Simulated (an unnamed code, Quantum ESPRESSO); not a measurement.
# ErH3 (Fm-3m): zone-centre phonons

Which modes does ErH3 (Fm-3m) have at the zone centre?

Main program and level: Quantum ESPRESSO 7.5; DFT PBEsol, scalar-relativistic, plane waves, PseudoDojo norm-conserving, 4f in core pseudopotentials.

## 1. The structure

Symmetry: Fm-3m, No. 225, cubic system. The conventional cell has a = 5.093 Å, b = 5.093 Å, c = 5.093 Å, α = 90.00°, β = 90.00°, γ = 90.00°. Er has 14 H at 2.21 to 2.55 Å nearest. Nearest to H lie 4 Er at 2.21 Å and 4 H at 2.21 Å. Nearest to H lie 8 H at 2.21 Å and 6 Er at 2.55 Å. Farther neighbours are not listed.

## 2. A probe with smearing

Before anything dear is run, a loose run with smearing shows whether this is a metal and how far the cell is from rest.

Input file probe.in:

```
&control
   calculation = 'scf'
   prefix = 'x'
   outdir = './tmp'
   pseudo_dir = './pseudo'
   tprnfor = .true.
   tstress = .true.
   verbosity = 'high'
/
&system
   ibrav = 2
   celldm(1) = 9.62343029
   nat = 4
   ntyp = 2
   ecutwfc = 64.0
   input_dft = 'pbesol'
   occupations = 'smearing'
   smearing = 'gaussian'
   degauss = 0.01
/
&electrons
   conv_thr = 1.0d-07
   mixing_beta = 0.7
   electron_maxstep = 100
/
ATOMIC_SPECIES
 Er    167.2590  Er.upf
 H       1.0080  H.upf
ATOMIC_POSITIONS crystal
 Er     0.000000000   0.000000000   0.000000000
 H      0.250000000   0.250000000   0.250000000
 H      0.750000000   0.750000000   0.750000000
 H      0.500000000   0.500000000   0.500000000
K_POINTS automatic
 6 6 6 0 0 0
```

Command:

```console
$ OMP_NUM_THREADS=1 mpirun -n 4 pw.x -nk 4 -in probe.in > probe.out
```

Output:

```text
[banners, grids, parts of the stress and lines that vanish by symmetry left out]
Program PWSCF v.7.5
     IMPORTANT: XC functional enforced from input :
     Exchange-correlation= PBESOL
                           (   1   4  10   8   0   0   0)
[...]
kinetic-energy cutoff     =      64.0000  Ry
     charge density cutoff     =     256.0000  Ry
     scf convergence threshold =      1.0E-07
[...]
Exchange-correlation= PBESOL
                           (   1   4  10   8   0   0   0)
[...]
48 Sym. Ops., with inversion, found
[...]
(     0          1          0      )
                  (     0          0          1      )
[...]
(  0.0000000  1.0000000  0.0000000 )
                  (  0.0000000  0.0000000  1.0000000 )
[...]
(     1          0         -1      )
[...]
(     0          1          0      )
[...]
( -1.0000000  0.0000000  0.0000000 )
                  (  0.0000000  1.0000000  0.0000000 )
[...]
number of k points=    16  Gaussian smearing, width (Ry)=  0.0100
[...]
End of self-consistent calculation
[...]
the Fermi energy is    11.5586 ev
!    total energy              =     -93.69990034 Ry
[...]
convergence has been achieved in   6 iterations
[...]
atom    1 type  1   force =     0.00000000    0.00000000    0.00000000
     atom    2 type  2   force =     0.00000000    0.00000000    0.00000000
     atom    3 type  2   force =     0.00000000    0.00000000    0.00000000
     atom    4 type  2   force =     0.00000000    0.00000000    0.00000000
[...]
Total force =     0.000000     Total SCF correction =     0.000000
[...]
total   stress  (Ry/bohr**3)                   (kbar)     P=      -47.07
[...]
XML data file, charge density, pseudopotentials, collected wavefunctions

   JOB DONE.
```

Elapsed: 2.1 s, on 4 MPI ranks of Arm Neoverse V1, shared host.

This step gave:

```
volume per atom   : 8.254 Å³
pressure          : -4.707 GPa
gap on the k-mesh : 0 eV
```

No gap opens on this mesh, so smearing is kept; the start stands at -4.7 GPa.

## 3. Relaxing the cell and atoms

The harmonic expansion starts where the forces on the atoms vanish, and stress shifts the frequencies, so cell and atoms are relaxed with tight thresholds.

Input file relax.in:

```
&control
   calculation = 'vc-relax'
   prefix = 'x'
   outdir = './tmp'
   pseudo_dir = './pseudo'
   tprnfor = .true.
   tstress = .true.
   forc_conv_thr = 2.0d-05
   etot_conv_thr = 1.0d-07
   nstep = 40
/
&system
   ibrav = 2
   celldm(1) = 9.62343029
   nat = 4
   ntyp = 2
   ecutwfc = 64.0
   input_dft = 'pbesol'
   occupations = 'smearing'
   smearing = 'mv'
   degauss = 0.02
/
&electrons
   conv_thr = 1.0d-11
   mixing_beta = 0.7
   electron_maxstep = 100
/
&ions
/
&cell
   press_conv_thr = 0.1
/
ATOMIC_SPECIES
 Er    167.2590  Er.upf
 H       1.0080  H.upf
ATOMIC_POSITIONS crystal
 Er     0.000000000   0.000000000   0.000000000
 H      0.250000000   0.250000000   0.250000000
 H      0.750000000   0.750000000   0.750000000
 H      0.500000000   0.500000000   0.500000000
K_POINTS automatic
 10 10 10 0 0 0
```

Command:

```console
$ OMP_NUM_THREADS=1 mpirun -n 4 pw.x -nk 4 -in relax.in > relax.out
```

Output:

```text
[banners, grids, parts of the stress and lines that vanish by symmetry left out]
[banner, memory and clock lines left out]
Program PWSCF v.7.5

[...]
Exchange-correlation= PBESOL
                           (   1   4  10   8   0   0   0)
[...]
kinetic-energy cutoff     =      64.0000  Ry
     charge density cutoff     =     256.0000  Ry
     scf convergence threshold =      1.0E-11
[...]
energy convergence thresh.=      1.0E-07
     force convergence thresh. =      2.0E-05
     press convergence thresh. =      1.0E-01
     Exchange-correlation= PBESOL
                           (   1   4  10   8   0   0   0)
[...]
48 Sym. Ops., with inversion, found
[...]
number of k points=    47  Marzari-Vanderbilt smearing, width (Ry)=  0.0200
[...]
End of self-consistent calculation
[...]
the Fermi energy is    11.5144 ev
!    total energy              =     -93.70257314 Ry
[...]
convergence has been achieved in   8 iterations
[...]
atom    1 type  1   force =     0.00000000    0.00000000    0.00000000
     atom    2 type  2   force =     0.00000000    0.00000000   -0.00000000
     atom    3 type  2   force =    -0.00000000   -0.00000000    0.00000000
     atom    4 type  2   force =     0.00000000    0.00000000    0.00000000
     Total force =     0.000000     Total SCF correction =     0.000000
[...]
total   stress  (Ry/bohr**3)                   (kbar)     P=      -48.00
[...]
number of bfgs steps    =   0
[...]
CELL_PARAMETERS (alat=  9.62343029)
[...]
ATOMIC_POSITIONS (crystal)
Er               0.0000000000        0.0000000000        0.0000000000
H                0.2500000000        0.2500000000        0.2500000000
H                0.7500000000        0.7500000000        0.7500000000
H                0.5000000000        0.5000000000        0.5000000000
[...]
New effective cutoffs (rho, wfc):  260.00   65.05
[...]
End of self-consistent calculation
[...]
the Fermi energy is    11.8242 ev
!    total energy              =     -93.70391174 Ry
[...]
convergence has been achieved in   6 iterations
[...]
atom    1 type  1   force =     0.00000000    0.00000000   -0.00000000
     atom    2 type  2   force =     0.00000000    0.00000000    0.00000000
     atom    3 type  2   force =     0.00000000    0.00000000    0.00000000
     atom    4 type  2   force =     0.00000000    0.00000000    0.00000000
     Total force =     0.000000     Total SCF correction =     0.000000
[...]
total   stress  (Ry/bohr**3)                   (kbar)     P=      -24.35
[...]
number of bfgs steps    =   1
[...]
CELL_PARAMETERS (alat=  9.62343029)
[...]
ATOMIC_POSITIONS (crystal)
[...]
New effective cutoffs (rho, wfc):  264.31   66.13
[...]
End of self-consistent calculation
[...]
the Fermi energy is    12.1407 ev
!    total energy              =     -93.70432776 Ry
[...]
convergence has been achieved in   7 iterations
[...]
atom    1 type  1   force =     0.00000000    0.00000000    0.00000000
     atom    2 type  2   force =     0.00000000    0.00000000    0.00000000
     atom    3 type  2   force =     0.00000000    0.00000000   -0.00000000
     atom    4 type  2   force =    -0.00000000   -0.00000000   -0.00000000
     Total force =     0.000000     Total SCF correction =     0.000000
[...]
total   stress  (Ry/bohr**3)                   (kbar)     P=        1.78
[...]
number of bfgs steps    =   2
[...]
CELL_PARAMETERS (alat=  9.62343029)
[...]
ATOMIC_POSITIONS (crystal)
[...]
New effective cutoffs (rho, wfc):  264.02   66.06
[...]
End of self-consistent calculation
[...]
the Fermi energy is    12.1192 ev
!    total energy              =     -93.70432982 Ry
[...]
convergence has been achieved in   6 iterations
[...]
atom    1 type  1   force =     0.00000000    0.00000000    0.00000000
     atom    2 type  2   force =    -0.00000000   -0.00000000   -0.00000000
     atom    3 type  2   force =    -0.00000000    0.00000000    0.00000000
     atom    4 type  2   force =    -0.00000000   -0.00000000    0.00000000
     Total force =     0.000000     Total SCF correction =     0.000000
[...]
total   stress  (Ry/bohr**3)                   (kbar)     P=       -0.06
[...]
number of bfgs steps    =   3
[...]
small trust_radius: resetting bfgs history
[...]
CELL_PARAMETERS (alat=  9.62343029)
[...]
ATOMIC_POSITIONS (crystal)
[...]
New effective cutoffs (rho, wfc):  264.02   66.06
[...]
End of self-consistent calculation
[...]
the Fermi energy is    12.1196 ev
!    total energy              =     -93.70432982 Ry
[...]
convergence has been achieved in   4 iterations
[...]
atom    1 type  1   force =    -0.00000000   -0.00000000   -0.00000000
     atom    2 type  2   force =     0.00000000    0.00000000    0.00000000
     atom    3 type  2   force =     0.00000000    0.00000000    0.00000000
     atom    4 type  2   force =    -0.00000000    0.00000000    0.00000000
     Total force =     0.000000     Total SCF correction =     0.000000
[...]
total   stress  (Ry/bohr**3)                   (kbar)     P=       -0.03
[...]
bfgs converged in   5 scf cycles and   4 bfgs steps
[...]
End of BFGS Geometry Optimization
     Final enthalpy           =     -93.7043298198 Ry
     File ./tmp/x.bfgs deleted, as requested
[...]
CELL_PARAMETERS (alat=  9.62343029)
[...]
ATOMIC_POSITIONS (crystal)
[...]
H                0.7500000000        0.7500000000        0.7500000000
H                0.5000000000        0.5000000000        0.5000000000
[...]
Final scf calculation at the relaxed structure.
[...]
kinetic-energy cutoff     =      64.0000  Ry
     charge density cutoff     =     256.0000  Ry
     scf convergence threshold =      1.0E-13
[...]
press convergence thresh. =      1.0E-01
     Exchange-correlation= PBESOL
                           (   1   4  10   8   0   0   0)
[...]
48 Sym. Ops., with inversion, found
[...]
number of k points=    47  Marzari-Vanderbilt smearing, width (Ry)=  0.0200
[...]
End of self-consistent calculation
[...]
the Fermi energy is    12.1196 ev
!    total energy              =     -93.70425224 Ry
[...]
convergence has been achieved in   9 iterations
[...]
atom    1 type  1   force =     0.00000000    0.00000000   -0.00000000
     atom    2 type  2   force =     0.00000000    0.00000000    0.00000000
     atom    3 type  2   force =    -0.00000000   -0.00000000   -0.00000000
     atom    4 type  2   force =     0.00000000    0.00000000    0.00000000
     Total force =     0.000000     Total SCF correction =     0.000000
[...]
total   stress  (Ry/bohr**3)                   (kbar)     P=       -0.30
[...]
XML data file, charge density, pseudopotentials, collected wavefunctions
```

Wall time 22 s (4 MPI ranks); 88 s of CPU time.

Step by step:

```
step  energy less that of the first step (eV)  largest force (eV/Å)  pressure (GPa)  volume (Å³)
   1                                   0.0000                0.0000           -4.80        33.02
   2                                  -0.0182                0.0000           -2.44        32.22
   3                                  -0.0239                0.0000            0.18        31.43
   4                                  -0.0239                0.0000           -0.01        31.48
   5                                  -0.0239                0.0000            0.00        31.48
   6                                  -0.0228                0.0000           -0.03        31.48
```

```
conventional cell, symmetrised  before  after  change
                         a (Å)   5.093  5.012  -1.6 %
                         b (Å)   5.093  5.012  -1.6 %
                         c (Å)   5.093  5.012  -1.6 %
              volume (Å³/atom)    8.25   7.87  -4.7 %
```

The relaxed structure:

```xyz
4
Lattice="-2.5061 0.0000 2.5061 0.0000 2.5061 2.5061 -2.5061 2.5061 0.0000" Properties=species:S:1:pos:R:3 pbc="T T T"
Er    0.0000    0.0000    0.0000
H    -1.2531    1.2531    1.2531
H    -3.7592    3.7592    3.7592
H    -2.5061    2.5061    2.5061
```

The last row of the table of steps is pw.x's closing run on a basis chosen anew for the final cell, so its energy can jump.

This step gave:

```yaml
volume_per_atom: 7.870 Å³
pressure: -0.03 GPa
```

The volume changes by -4.7 % from the cell with which this run began.

## 4. Self-consistent run for the response

Perturbation theory inherits every error of the wavefunctions, so the threshold is set near the limit of the arithmetic. Smearing stays on, as the first look found no gap above 0.3 eV.

Input file scf.in:

```
&control
   calculation = 'scf'
   prefix = 'x'
   outdir = './tmp'
   pseudo_dir = './pseudo'
   tprnfor = .true.
   tstress = .true.
/
&system
   ibrav = 2
   celldm(1) = 9.47186257
   nat = 4
   ntyp = 2
   ecutwfc = 64.0
   input_dft = 'pbesol'
   occupations = 'smearing'
   smearing = 'mv'
   degauss = 0.02
/
&electrons
   conv_thr = 1.0d-12
   mixing_beta = 0.7
   electron_maxstep = 100
/
ATOMIC_SPECIES
 Er    167.2590  Er.upf
 H       1.0080  H.upf
ATOMIC_POSITIONS crystal
 Er     0.000000000   0.000000000   0.000000000
 H      0.250000000   0.250000000   0.250000000
 H      0.750000000   0.750000000   0.750000000
 H      0.500000000   0.500000000   0.500000000
K_POINTS automatic
 12 12 12 0 0 0
```

Command:

```console
$ OMP_NUM_THREADS=1 mpirun -n 4 pw.x -nk 4 -in scf.in > scf.out
```

Output:

```text
[banners, grids, parts of the stress and lines that vanish by symmetry left out]
[banner, memory and clock lines left out]
Program PWSCF v.7.5

[...]
Exchange-correlation= PBESOL
                           (   1   4  10   8   0   0   0)
[...]
kinetic-energy cutoff     =      64.0000  Ry
     charge density cutoff     =     256.0000  Ry
     scf convergence threshold =      1.0E-12
[...]
Exchange-correlation= PBESOL
                           (   1   4  10   8   0   0   0)
[...]
48 Sym. Ops., with inversion, found
[...]
number of k points=    72  Marzari-Vanderbilt smearing, width (Ry)=  0.0200
[...]
End of self-consistent calculation
[...]
the Fermi energy is    12.1141 ev
!    total energy              =     -93.70430547 Ry
[...]
convergence has been achieved in   9 iterations
[...]
atom    1 type  1   force =     0.00000000    0.00000000    0.00000000
     atom    2 type  2   force =     0.00000000    0.00000000    0.00000000
     atom    3 type  2   force =    -0.00000000   -0.00000000    0.00000000
     atom    4 type  2   force =     0.00000000    0.00000000    0.00000000
     Total force =     0.000000     Total SCF correction =     0.000000
[...]
total   stress  (Ry/bohr**3)                   (kbar)     P=       -0.40
[...]
XML data file, charge density, pseudopotentials, collected wavefunctions
```

Run time: 7.2 s. Hardware: 4 MPI ranks.

Read from the output:

* pressure: -0.04 GPa

The cell stands at -0.04 GPa, close enough for phonons.

(Part 1 of 3 ends here.)

[Host names and launcher messages were left out of these logs when they were recorded.]

[Logs are printed without paths, hosts, clocks, repeated set-up lines and the standing remarks that a program may print on its own settings, such as how far it seeks lower states.]

[Hosts, paths, dates, database ids (printed as entryN), source tags and the programs' standing remarks are cut or masked in the printed files.]
